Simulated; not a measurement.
# ScAlN2 (wurtzite [0001] superlattice): band gap by G0W0 on PBEsol, part 2 of 2

Wanted: the gap of ScAlN2 (wurtzite [0001] superlattice) with a many-body correction, and the time that it takes.

PBEsol, then G0W0 on it, plane waves, PAW. Known limits of the many-body steps: finite bands, screening cutoff and k mesh; no spin-orbit coupling in G0W0.

So far: The structure; Relaxation.

## Step 3: Bands along the symmetry lines

Level of this step: DFT, PBEsol, plane waves, PAW; PAW set soft_1.

Levels along a band path and on the mesh show where this functional puts the band edges.

Input file input.yaml:

```yaml
crystal:
  lattice:
    - [3.2967287773, 0.0, 0.0]
    - [-1.6483643887, 2.8550508705, 0.0]
    - [0.0, 0.0, 15.6017762294]
  atoms:
    - { symbol: Al, position: [0.3333333333, 0.6666666667, 0.0211159603] }
    - { symbol: "N", position: [0.3333333333, 0.6666666667, 0.1427762209] }
    - { symbol: Al, position: [0.6666666667, 0.3333333333, 0.1743226784] }
    - { symbol: "N", position: [0.6666666667, 0.3333333333, 0.2961938359] }
    - { symbol: Al, position: [0.3333333333, 0.6666666667, 0.3277048336] }
    - { symbol: "N", position: [0.3333333333, 0.6666666667, 0.4483246449] }
    - { symbol: Sc, position: [0.6666666667, 0.3333333333, 0.4905576048] }
    - { symbol: "N", position: [0.6666666667, 0.3333333333, 0.6260444802] }
    - { symbol: Sc, position: [0.3333333333, 0.6666666667, 0.6709052438] }
    - { symbol: "N", position: [0.3333333333, 0.6666666667, 0.8062839737] }
    - { symbol: Sc, position: [0.6666666667, 0.3333333333, 0.8513274535] }
    - { symbol: "N", position: [0.6666666667, 0.3333333333, 0.9882413845] }
kpoints:
  mp_grid: { grid: [12, 12, 2] }
  band_path:
    path:
      - [[0.0, 0.0, 0.0], [0.5, 0.0, 0.0], [0.33333333, 0.33333333, 0.0], [0.0, 0.0, 0.0], [0.0, 0.0, 0.5], [0.5, 0.0, 0.5], [0.33333333, 0.33333333, 0.5], [0.0, 0.0, 0.5]]
      - [[0.5, 0.0, 0.5], [0.5, 0.0, 0.0]]
      - [[0.33333333, 0.33333333, 0.5], [0.33333333, 0.33333333, 0.0]]
    npoints: 10
hamiltonian:
  xc: pbesol
  pseudopotentials: { kind: paw, paw: { folder: soft_1 }, xc_functional: pbe }
scf:
  occupations: { method: fermi_dirac, width: 0.02 }
  n_extra_bands: 8
output:
  eigenvalues: true
  forces: true
  stress: true
  write_density: true
  write_potential: true
  elf: true
  volumetric_format: npy
```

Command:

```console
$ dft run input.yaml --threads 8 --pin off --max-ram 17510MiB --backend cpu --events-out ev --progress --plain --runs-dir out
```

Numbers of over 12 decimals in the logs are rounded to 6 here.

What it wrote:

```text
[...]
Crystal: 12 atoms, lattice volume = 146.849 Å³
Basis set: ecut = 420 eV, 2933 PW (Γ), exchange–correlation on 48×48×216 points (8 copies of the dense FFT grid, shifted against one another)
Bands: 44, of which v1, the nominal top of the filled ones, is band 36 counted from 1 (35 counted from 0)
Symmetry: 6 space group operations
[...]
k-points: 38 of 288 (time reversal used)
[...]
SCF iter   1: F=—  HF=-10202.499082 eV  |F-HF|=—  |Δ(HF+E_count)|=         —  Δρ=9.51e-2  dr2=1.92e1  ethr=3.10e-3  ⟨swp⟩=6.3  Hψ=6816  notcnv=0
[...]
SCF iter  11: F=-10197.046579 eV  HF=-10197.046579 eV  |F-HF|=4.50e-9  |Δ(HF+E_count)|=   1.17e-7  Δρ=4.70e-6  dr2=3.76e-8  ethr=1.39e-10  ⟨swp⟩=18.4  Hψ=13827  notcnv=0
SCF 1 converged in 11 iterations: F = -10197.046579 eV  dr2 = 3.76e-8
[...]
NSCF: frozen V_eff on 93 k-points
SCF converged after 11 iterations
Free energy (F): -10197.046579 eV
[...]
Internal energy: -10197.046579 eV  (E = F + TS)
E sigma→0 (E₀):  -10197.046579 eV
Fermi energy:    9.240274 eV
[...]
--- Forces (eV/Å), atoms counted from 1 ---
  atom   1  Al     0.00000000    -0.00000000     0.00345511
  atom   2  N      0.00000000     0.00000000     0.00044704
  atom   3  Al     0.00000000     0.00000000    -0.00070629
  atom   4  N     -0.00000000    -0.00000000     0.00093964
  atom   5  Al     0.00000000    -0.00000000    -0.00035894
  atom   6  N     -0.00000000    -0.00000000     0.00007252
  atom   7  Sc     0.00000000     0.00000000     0.00027552
  atom   8  N      0.00000000     0.00000000     0.00054063
  atom   9  Sc     0.00000000    -0.00000000    -0.00170663
  atom  10  N     -0.00000000    -0.00000000     0.00049921
  atom  11  Sc     0.00000000     0.00000000    -0.00045590
  atom  12  N      0.00000000     0.00000000    -0.00298307
  max |Σ_I F_I| component: 1.88e-5 eV/Å
--- Stress (GPa, compression-positive) ---
       -0.000592      -0.000000       0.000000
       -0.000000      -0.000592      -0.000000
        0.000000      -0.000000       0.000667
  P = ⅓ Tr σ = -0.0002 GPa (-0.002 kbar)
--- Band table (eV; the first three rows and the last of 38) ---
  k-point 0: bands = [... 32 lower, 7.0172, 7.3387, 7.3387, 7.6061, 11.1100, 12.3611, 12.3793, 12.3793, ... 4 higher]
  k-point 1: bands = [... 32 lower, 7.0131, 7.3394, 7.3394, 7.5500, 11.2166, 12.0918, 12.3792, 12.3792, ... 4 higher]
  k-point 2: bands = [... 32 lower, 6.9804, 7.1361, 7.3269, 7.6799, 11.4881, 12.1662, 12.3440, 12.6134, ... 4 higher]
  k-point 37: bands = [... 32 lower, 7.0571, 7.3045, 7.4736, 7.8231, 10.6525, 11.1081, 11.4575, 11.9358, ... 4 higher]
```

It took 16 s on 8 threads of Arm Neoverse N1, shared host; peak memory 0.88 GiB.

This step gave:

```
pressure             : -1.73e-4 GPa
filled bands         : 36
gap                  : 2.829 eV
valence top at       : H
conduction bottom at : K
least direct gap     : 2.829 eV
```

Over mesh and path the gap is 2.829 eV, from k = (0.333, 0.333, 0.500) to k = (0.333, 0.333, 0.000), and equal within 1 meV to the least direct gap at k = (0.333, 0.333, 0.500).

The electronic bands at the labelled points (eV, zero at the top of the highest nominally filled band):

```csv
point,band 33,band 34,band 35,band 36,band 37,band 38,band 39,band 40
Γ,-0.81,-0.48,-0.48,-0.22,3.29,4.54,4.56,4.56
halfway,-0.76,-0.76,-0.48,-0.25,3.29,4.16,4.56,4.58
M,-0.74,-0.46,-0.36,-0.09,3.01,3.72,3.93,4.63
halfway,-0.77,-0.48,-0.31,-0.11,3.10,3.53,3.96,4.15
K,-0.81,-0.43,-0.41,0.00,2.83,3.28,3.64,4.08
halfway,-0.80,-0.74,-0.47,-0.23,3.43,3.80,4.38,4.67
Γ,-0.81,-0.48,-0.48,-0.22,3.29,4.54,4.56,4.56
halfway,-0.81,-0.48,-0.48,-0.24,3.34,4.39,4.56,4.56
A,-0.81,-0.48,-0.48,-0.27,3.39,4.27,4.56,4.56
halfway,-0.81,-0.74,-0.47,-0.25,3.28,4.19,4.56,4.60
L,-0.80,-0.49,-0.35,-0.08,2.97,3.76,3.96,4.65
halfway,-0.77,-0.55,-0.28,-0.11,3.08,3.53,3.95,4.21
H,-0.77,-0.52,-0.35,0.00,2.83,3.29,3.63,4.11
halfway,-0.79,-0.74,-0.47,-0.23,3.42,3.80,4.41,4.64
A,-0.81,-0.48,-0.48,-0.27,3.39,4.27,4.56,4.56
jump to L,-0.80,-0.49,-0.35,-0.08,2.97,3.76,3.96,4.65
halfway,-0.76,-0.47,-0.35,-0.09,2.99,3.74,3.94,4.64
M,-0.74,-0.46,-0.36,-0.09,3.01,3.72,3.93,4.63
jump to H,-0.77,-0.52,-0.35,0.00,2.83,3.29,3.63,4.11
halfway,-0.86,-0.47,-0.38,0.00,2.83,3.28,3.64,4.09
K,-0.81,-0.43,-0.41,0.00,2.83,3.28,3.64,4.08
```

ELF in the ca plane at fractional y = 0.333, with atoms of Al and N and Sc within 0.2 Å of it. It is the smooth field of the valence electrons, not physical close to the nuclei.

Ten even steps from '0' (0.03) to '9' (0.84), each cell a mean:
```
98412466314789962111244205898520012124411689
89621210028987984002667617988973100366752797
59721001039952795005723627824985100671363882
79721100029975884004745627856984100574562895
99511343126899973001466416999742011146731699
86313577422578852233222004664210034322200478
42124688620134321467752001111220047764200134
21125788620012211478874100000220058886310112
65213688521356631256421002431100046642000356
```
Columns run along c (15.6 Å), rows up along a (3.3 Å). Atoms in or near the plane, at fractional coordinates: Al at (0.17, 0.67), N at (0.30, 0.67), Sc at (0.49, 0.67), N at (0.63, 0.67), Sc at (0.85, 0.67), N at (0.99, 0.67).

Valence density in the ca plane at fractional y = 0.333, with atoms of Al and N and Sc within 0.2 Å of it. It is the smooth field of the valence electrons, not physical close to the nuclei.

Ten even steps from '0' (0.1 e/Å³) to '9' (8.0 e/Å³), each cell a mean:
```
00000000000000000000011000000000000001100000
21000000000122100000255200122100000036510012
31000000000134300001599300244100000169830134
31000000000133200000487300233100000158720023
10000000000011100000132100011000000013200011
00000000000000000000000000000000000000000000
00000000000000000000000000000000000000000000
00000000000000000000000000000000000000000000
00000000000000000000000000000000000000000000
```
Columns run along c (15.6 Å), rows up along a (3.3 Å). Atoms in or near the plane, at fractional coordinates: Al at (0.17, 0.67), N at (0.30, 0.67), Sc at (0.49, 0.67), N at (0.63, 0.67), Sc at (0.85, 0.67), N at (0.99, 0.67).

## Step 4: The quasiparticle correction

G0W0 replaces the xc potential by a self-energy built once from the orbitals of the start. Levels are corrected in the window of bands that the input names, at points of the mesh.

This step: G0W0 on PBEsol, plane waves, PAW; PAW set soft_1.

input.yaml, the sections that differ from step 3:

```yaml
kpoints:
  mp_grid: { grid: [6, 6, 2] }
scf:
  occupations: { method: fixed }
gw:
  n_empty_bands: 384
  ecut_chi: 110.0
  qp_bands: [v4, c4]
  qp_kpoints: band_edges
  screening: { model: contour_deformation }
# crystal, hamiltonian: as in step 3
# output: removed
```

What it wrote:

```text
[...]
Crystal: 12 atoms, lattice volume = 146.849 Å³
Basis set: ecut = 420 eV, 2933 PW (Γ)
Bands: 48, of which v1, the nominal top of the filled ones, is band 36 counted from 1 (35 counted from 0)
Symmetry: 6 space group operations
[...]
k-points: 14 of 72 (time reversal used)
[...]
SCF iter   1: F=—  HF=-10202.498131 eV  |F-HF|=—  |Δ(HF+E_count)|=         —  Δρ=9.51e-2  dr2=1.92e1  ethr=3.10e-3  ⟨swp⟩=4.1  Hψ=2316  notcnv=0  defer=91
[...]
SCF iter  11: F=-10197.044570 eV  HF=-10197.044570 eV  |F-HF|=1.22e-10  |Δ(HF+E_count)|=   8.77e-8  Δρ=4.34e-6  dr2=2.69e-8  ethr=1.39e-10  ⟨swp⟩=12.5  Hψ=3262  notcnv=0
SCF 1 converged in 11 iterations: F = -10197.044570 eV  dr2 = 2.69e-8
[...]
G₀W₀ screening: q 1/14
[... further progress lines ...]
SCF converged after 11 iterations
Free energy (F): -10197.044570 eV
[...]
Internal energy: -10197.044570 eV  (E = F + TS)
E sigma→0 (E₀):  -10197.044570 eV
Fermi energy:    7.823337 eV
[...]
--- Band table (eV; the first three rows and the last of 14) ---
  k-point 0: bands = [... 32 lower, 7.0181, 7.3396, 7.3396, 7.6067, 11.1103, 12.3615, 12.3790, 12.3790, ... 8 higher]
  k-point 1: bands = [... 32 lower, 7.0140, 7.3403, 7.3403, 7.5506, 11.2170, 12.0921, 12.3790, 12.3790, ... 8 higher]
  k-point 2: bands = [... 32 lower, 6.9629, 7.0048, 7.3011, 7.6896, 11.6666, 12.2199, 12.3055, 12.4738, ... 8 higher]
  k-point 13: bands = [... 32 lower, 7.0576, 7.3043, 7.4736, 7.8233, 10.6524, 11.1079, 11.4573, 11.9357, ... 8 higher]
--- G₀W₀: contour deformation, 6 samples at zero and on the imaginary axis and 2 off it, 72 q-points, 384 empty bands' worth ---
  eigenvalues of the whole cell's RPA ε∞ on this k-mesh (on a slab, of 1 + 4πα/V) = 5.5216, 5.6075, 5.6075; static W/v taken at q = 0 is 0.178563
  bands read: the sum over 420 bands ends inside a degenerate multiplet in 1 slot, whose members it reads at an even weight; the widest, k=0: bands 420 to 421 (counted from 1) at 1/2 each
  gw.qp_kpoints: band_edges: 14 of 14 stored k-points solved, in 1 pass; an edge of the gap read off the rows below is read off those points alone
    ik  band        ε_KS         Σx   Σc(E_QP)       V_xc       Z   E_QP_lin       E_QP  E_QP is
     0    33      7.0181   -20.9030     3.2447   -17.0604  0.7587     6.4155     6.4202  root
     0    34      7.3396   -21.0164     3.2333   -17.1403  0.7646     6.6918     6.6969  root
     0    35      7.3396   -21.0164     3.2333   -17.1403  0.7646     6.6918     6.6969  root
     0    36      7.6067   -20.9612     3.1452   -17.2855  0.7602     7.0726     7.0762  root
     0    37     11.1103    -9.0556    -3.7943   -13.4739  0.8011    11.7380    11.7344  root
     0    38     12.3615    -9.6447    -4.0865   -14.5384  0.7919    13.1759    13.1686  root
     0    39     12.3790   -10.2261    -6.5494   -18.2386  0.7437    13.8903    13.8421  root
     0    40     12.3790   -10.2261    -6.5494   -18.2386  0.7437    13.8903    13.8421  root
     1    33      7.0140   -20.8968     3.2473   -17.0430  0.7591     6.4027     6.4076  root
     1    34      7.3403   -21.0163     3.2326   -17.1421  0.7646     6.6935     6.6987  root
     1    35      7.3403   -21.0163     3.2326   -17.1421  0.7646     6.6935     6.6987  root
     1    36      7.5506   -20.7282     3.1170   -17.0566  0.7613     6.9920     6.9960  root
     1    37     11.2170    -9.3675    -3.7650   -13.7856  0.7985    11.8742    11.8702  root
     1    38     12.0921    -9.0040    -4.0105   -13.6855  0.7973    12.7678    12.7631  root
     1    39     12.3790   -10.2257    -6.5486   -18.2372  0.7437    13.8901    13.8419  root
     1    40     12.3790   -10.2257    -6.5486   -18.2372  0.7437    13.8901    13.8419  root
     2    33      6.9629   -21.0652     3.2629   -17.3735  0.7471     6.5314     6.5341  root
     2    34      7.0048   -20.7436     3.2904   -16.8663  0.7563     6.4130     6.4178  root
     2    35      7.3011   -21.0948     3.2378   -17.2671  0.7610     6.7066     6.7111  root
     2    36      7.6896   -21.2429     3.2325   -17.4672  0.7602     7.1426     7.1464  root
     2    37     11.6666    -9.7090    -5.7656   -16.7553  0.7622    12.9758    12.9472  root
     2    38     12.2199    -9.4825    -4.2821   -14.5650  0.7837    13.0285    13.0204  root
     2    39     12.3055   -10.1658    -6.4446   -18.0556  0.7468    13.7964    13.7508  root
     2    40     12.4738    -9.8756    -5.8340   -16.9759  0.7560    13.7715    13.7401  root
     3    33      6.9327   -21.0430     3.2802   -17.2982  0.7490     6.4648     6.4680  root
     3    34      7.0303   -20.8033     3.2867   -16.9419  0.7559     6.4509     6.4556  root
     3    35      7.3037   -21.0974     3.2362   -17.2751  0.7608     6.7131     6.7176  root
     3    36      7.6793   -21.2088     3.2307   -17.4305  0.7604     7.1279     7.1318  root
     3    37     11.6544    -9.6589    -5.7263   -16.6521  0.7632    12.9489    12.9213  root
     3    38     12.2872    -9.4927    -4.2179   -14.4852  0.7831    13.0695    13.0619  root
     3    39     12.3063   -10.1691    -6.4443   -18.0587  0.7467    13.7972    13.7516  root
     3    40     12.4618    -9.9815    -5.9510   -17.2432  0.7543    13.8072    13.7726  root
     4    33      7.1471   -20.8798     3.3019   -17.0358  0.7541     6.6008     6.6049  root
     4    34      7.1965   -21.2403     3.1974   -17.7257  0.7428     6.8778     6.8793  root
     4    35      7.4081   -20.9649     3.2591   -17.1598  0.7573     6.8580     6.8621  root
     4    36      7.5154   -21.4698     3.2200   -17.9007  0.7479     7.1645     7.1663  root
     4    37     10.7556    -9.0425    -5.0181   -15.1064  0.7786    11.8162    11.8014  root
     4    38     11.6262    -9.1902    -5.2309   -15.5080  0.7724    12.7313    12.7130  root
     4    39     12.1071    -9.4280    -5.2379   -15.7817  0.7684    13.2431    13.2229  root
     4    40     12.6449   -10.4394    -6.5680   -18.4709  0.7407    14.1606    14.1084  root
[...]
12    37     10.6516    -9.1864    -4.9863   -15.2270  0.7764    11.7214    11.7059  root
    12    38     11.1077    -9.7566    -5.0064   -15.8590  0.7731    12.2206    12.2036  root
    12    39     11.4591    -9.2547    -5.1154   -15.4393  0.7759    12.5447    12.5282  root
    12    40     11.8990   -10.1441    -5.5911   -17.0269  0.7626    13.2192    13.1906  root
    13    33      7.0576   -21.0660     3.3684   -17.1878  0.7498     6.5440     6.5478  root
    13    34      7.3043   -20.8159     3.0384   -17.4622  0.7441     6.9877     6.9891  root
    13    35      7.4736   -21.1081     3.1557   -17.5808  0.7478     7.1000     7.1019  root
    13    36      7.8233   -21.3372     3.1684   -17.7536  0.7536     7.4058     7.4081  root
    13    37     10.6524    -9.1946    -4.9850   -15.2342  0.7764    11.7224    11.7069  root
    13    38     11.1079    -9.7379    -5.0091   -15.8411  0.7732    12.2188    12.2019  root
    13    39     11.4573    -9.2685    -5.1115   -15.4509  0.7759    12.5447    12.5281  root
    13    40     11.9357   -10.2956    -5.5882   -17.1816  0.7612    13.2625    13.2334  root
```

The job ended after 13 min (8 threads; peak memory 4.7 GiB).

Numbers from this step:

```
bands summed                                    : 420
RPA ε∞ on this mesh (eigenvalues)               : 5.522, 5.608, 5.608
plane waves in the screening matrix             : 381
q-points in the mesh                            : 72
G0W0 gap over the corrected points              : 4.262 eV
k of the valence top                            : 0, -0.5, -0.5
k of the conduction bottom                      : 0, -0.5, -0.5
starting gap on the mesh                        : 2.828 eV
Z at the valence top                            : 0.7482
Z at the conduction bottom                      : 0.7830
least direct G0W0 gap over the corrected points : 4.262 eV
```

Over all 14 irreducible mesh points the G0W0 gap is 4.262 eV, direct, at k = (0.000, -0.500, -0.500). The PBEsol gap of this run on the mesh is 2.828 eV. Other states bound it: the two that bound the G0W0 gap lie 3.053 eV apart in PBEsol, so state for state the correction is 4.262 − 3.053 = +1.209 eV, while gap against gap it is 4.262 − 2.828 = +1.434 eV. The start of this run differs from the step before in mesh (12×12×2 and 6×6×2).

Labels follow the order of the start: v1 is the top filled band, c1 the lowest empty one; levels that stay degenerate share a row, the window can cut a multiplet, doubted levels are not marked in this list, bands outside the window were not corrected, and the list may be a part of the corrected levels. The levels before and after the correction (eV, zero at the valence-band top of each column):

```csv
,conduction bottom,valence top
Kohn-Sham,2.83,0.00
G0W0,4.26,0.00
```

```csv
,level,occupation,energy (eV)
Kohn-Sham,(0 -0.5 -0.5) v4,2,-0.797
Kohn-Sham,(0 -0.5 -0.5) v3,2,-0.489
Kohn-Sham,(0 -0.5 -0.5) v2,2,-0.349
Kohn-Sham,(0 -0.5 -0.5) v1,2,-0.083
Kohn-Sham,(0 -0.5 -0.5) c1,0,2.970
Kohn-Sham,(0 -0.5 -0.5) c2,0,3.762
Kohn-Sham,(0 -0.5 -0.5) c3,0,3.957
Kohn-Sham,(0 -0.5 -0.5) c4,0,4.649
G0W0,(0 -0.5 -0.5) v4,2,-0.731
G0W0,(0 -0.5 -0.5) v3,2,-0.355
G0W0,(0 -0.5 -0.5) v2,2,-0.467
G0W0,(0 -0.5 -0.5) v1,2,0.000
G0W0,(0 -0.5 -0.5) c1,0,4.262
G0W0,(0 -0.5 -0.5) c2,0,5.149
G0W0,(0 -0.5 -0.5) c3,0,5.421
G0W0,(0 -0.5 -0.5) c4,0,6.062
```

The parts of the quasiparticle energy for the two states that bound the G0W0 gap, in eV on the run's own scale (QP = start + Σx + Σc − Vxc, with Σc at the quasiparticle energy):

```csv
edge,k,band,start,Σx,Σc,Vxc,Z,QP
valence top,"(0.000, -0.500, -0.500)",36,7.740,−21.607,3.199,−18.086,0.748,7.417
conduction bottom,"(0.000, -0.500, -0.500)",37,10.793,−8.310,−4.862,−14.058,0.783,11.680
```

## Step 5: The runs together

Each gap is the least one over the points named; times are wall times on shared hosts, not benchmarks. A G0W0 time includes the run's own self-consistent start. Rows marked * are further runs, not shown as steps, whose inputs differ from the G0W0 step on the same start in the columns given; solver thresholds can differ too.

```csv
level,mesh,"files, cutoff","bands summed, screening",points,gap (eV),valence top,conduction bottom,least direct gap (eV),time
PBEsol,12×12×2,"soft_1 PAW, 420 eV",-,mesh and path,2.829,"(0.333, 0.333, 0.500)","(0.333, 0.333, 0.000)",2.829,16 s
G0W0@PBEsol*,6×6×2,"soft_1 PAW, 420 eV","133, 44 eV",all 14 irreducible mesh points,4.003,"(0.000, -0.500, -0.500)",Γ,4.142,96 s
G0W0@PBEsol,6×6×2,"soft_1 PAW, 420 eV","420, 110 eV",all 14 irreducible mesh points,4.262,"(0.000, -0.500, -0.500)","(0.000, -0.500, -0.500)",4.262,13 min
```

## Step 6: What came out

```
PBEsol gap over mesh and path                       : 2.829 eV, from k = (0.333, 0.333, 0.500) to k = (0.333, 0.333, 0.000), and equal within 1 meV to the least direct gap at k = (0.333, 0.333, 0.500)
G0W0@PBEsol gap over all 14 irreducible mesh points : 4.262 eV, direct, at k = (0.000, -0.500, -0.500)
GW settings                                         : 6×6×2 mesh, 384 empty bands, screening to 110 eV, PAW set soft_1 files
known limits                                        : finite bands, screening cutoff and k mesh; no spin-orbit coupling in G0W0
```

**Reading.** Over all 14 irreducible mesh points the G0W0 gap is 4.262 eV, direct, at k = (0.000, -0.500, -0.500). The PBEsol gap of this run on the mesh is 2.828 eV. Other states bound it: the two that bound the G0W0 gap lie 3.053 eV apart in PBEsol, so state for state the correction is 4.262 − 3.053 = +1.209 eV, while gap against gap it is 4.262 − 2.828 = +1.434 eV. The valence state moves by 7.417 − 7.740 = −0.323 eV and the conduction state by 11.680 − 10.793 = +0.887 eV, on the run's own scale; how far single levels stand from their limit in bands is not shown. Both edges that PBEsol shows over mesh and path lie at k points where levels were corrected. G0W0 has the valence top and conduction bottom at another k point than that. Levels at other points were not corrected, so a lower G0W0 gap elsewhere in the zone is not ruled out. From 133 bands and 44 eV to 420 bands and 110 eV the gap moves by 4.262 − 4.003 = +0.259 eV; bands and screening cutoff rise together, so their parts are not told apart. The states that bound the gap change along the series, so no limit is drawn and it is not known. The G0W0 runs are scalar-relativistic. No pair of G0W0 runs that differ in the mesh alone is shown (6×6×2 is a supercell whose nearest images lie 20 Å apart), so the error from the mesh is not known here. G0W0 is shown with one set of atomic data (soft_1 PAW), so the error from the files is not known here.

[Paths, hosts, dates, memory and timing lines, banners, echoed tables and standing remarks are left out of the program output.]

[Logs are printed without paths, hosts, clocks, repeated set-up lines and the standing remarks that a program may print on its own settings, such as how far it seeks lower states.]

[Runs of the session that timed out or met a known fault of the program may be left out.]

[Cells called generated may have been cut or substituted from an entry of the Crystallography Open Database or the Materials Project.]

[Hosts, paths, dates, database ids (printed as entryN), source tags and the programs' standing remarks are cut or masked in the printed files.]

[Where an RPA ε∞ is given, it is that of the G0W0 mesh and is not shown converged in it. Names of k-points follow the symmetry that the program found, which can be lower than the space group named. Band edges on a path are those of the sampled points; other points can move an edge, and change direct to indirect where valleys lie close.]

[Hybrid gaps are those of their k-mesh and are not shown converged in it.]
